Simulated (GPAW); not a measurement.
Computed results, one entry a study.

```
ethene-1,2-dithiol between two Ir chains: relaxation, then transmission at sever
1.0
     9.45551    0.00000    0.00000
     0.00000    9.00000    0.00000
     0.00000    0.00000   41.45271
Ir S H C
16 2 2 2
Direct
  0.50000 0.50000 0.02774
  0.50000 0.50000 0.08323
  0.50000 0.50000 0.13871
  0.50000 0.50000 0.19420
  0.50000 0.50000 0.24968
  0.50000 0.50000 0.30517
  0.50000 0.50000 0.36065
  0.59238 0.50000 0.41313
  0.40762 0.50000 0.58687
  0.50000 0.50000 0.63935
  0.50000 0.50000 0.69483
  0.50000 0.50000 0.75032
  0.50000 0.50000 0.80580
  0.50000 0.50000 0.86129
  0.50000 0.50000 0.91677
  0.50000 0.50000 0.97226
  0.41979 0.50000 0.44859
  0.58021 0.50000 0.55141
  0.66609 0.50000 0.49807
  0.33391 0.50000 0.50193
  0.43992 0.50000 0.49018
  0.56008 0.50000 0.50982
# method: GPAW LCAO, PAW setups; Landauer transmission from Green's functions with principal layers (ASE), zero bias (and 2 further levels or steps)
# program: GPAW 26.7.0
# settings of one run: DZP basis, PBE, grid spacing 0.2 Å, smearing width 0.1 eV, energies (-2, 2, 0.025) eV, broadening 0.0001 eV, 1×1×2 SCF mesh, 10 k-points along the leads, period 11.5 Å, temperature 300 K, bias (0.1, 0.2, 0.5, 1, 1.5, 2) V
# cost: 7 runs, 1.9 h in all on 1 thread of Arm Neoverse N1, shared host (the runs of this entry)
# notes: The leads kept an estimated spacing and the cell its length, so the junction may be under some tension or compression. The geometry comes from the orbital basis, which tends to overbind, and kept the symmetry of the start, so a structure of lower symmetry may lie lower. The run had no spin polarisation, so a magnetic state, which chains and small molecules with open shells often have, wasn’t tested. Spin-orbit coupling is left out, which matters for the heavy atoms here. Semilocal functionals put molecular levels too near the Fermi level, so such conductances usually come out too high, and chain electrodes have a sharper density of states than real ones. The currents use the zero-bias T(E) throughout, which holds only while the bias is small against the distance to the nearest feature. Within about eight thermal energies of the Fermi level ln T(E) bends sharply from one computed energy to the next, or the lead’s channel count changes, so the thermal averages, above all the thermopower, rest on an interpolation that may be rough.
# conductance: 0.505 G₀
# transmission at the Fermi level, mean of the spins: 0.535
```

[Logs are printed without paths, hosts, clocks, repeated set-up lines and the standing remarks that a program may print on its own settings, such as how far it seeks lower states.]

[Hosts, paths, dates, database ids (printed as entryN), source tags and the programs' standing remarks are cut or masked in the printed files.]
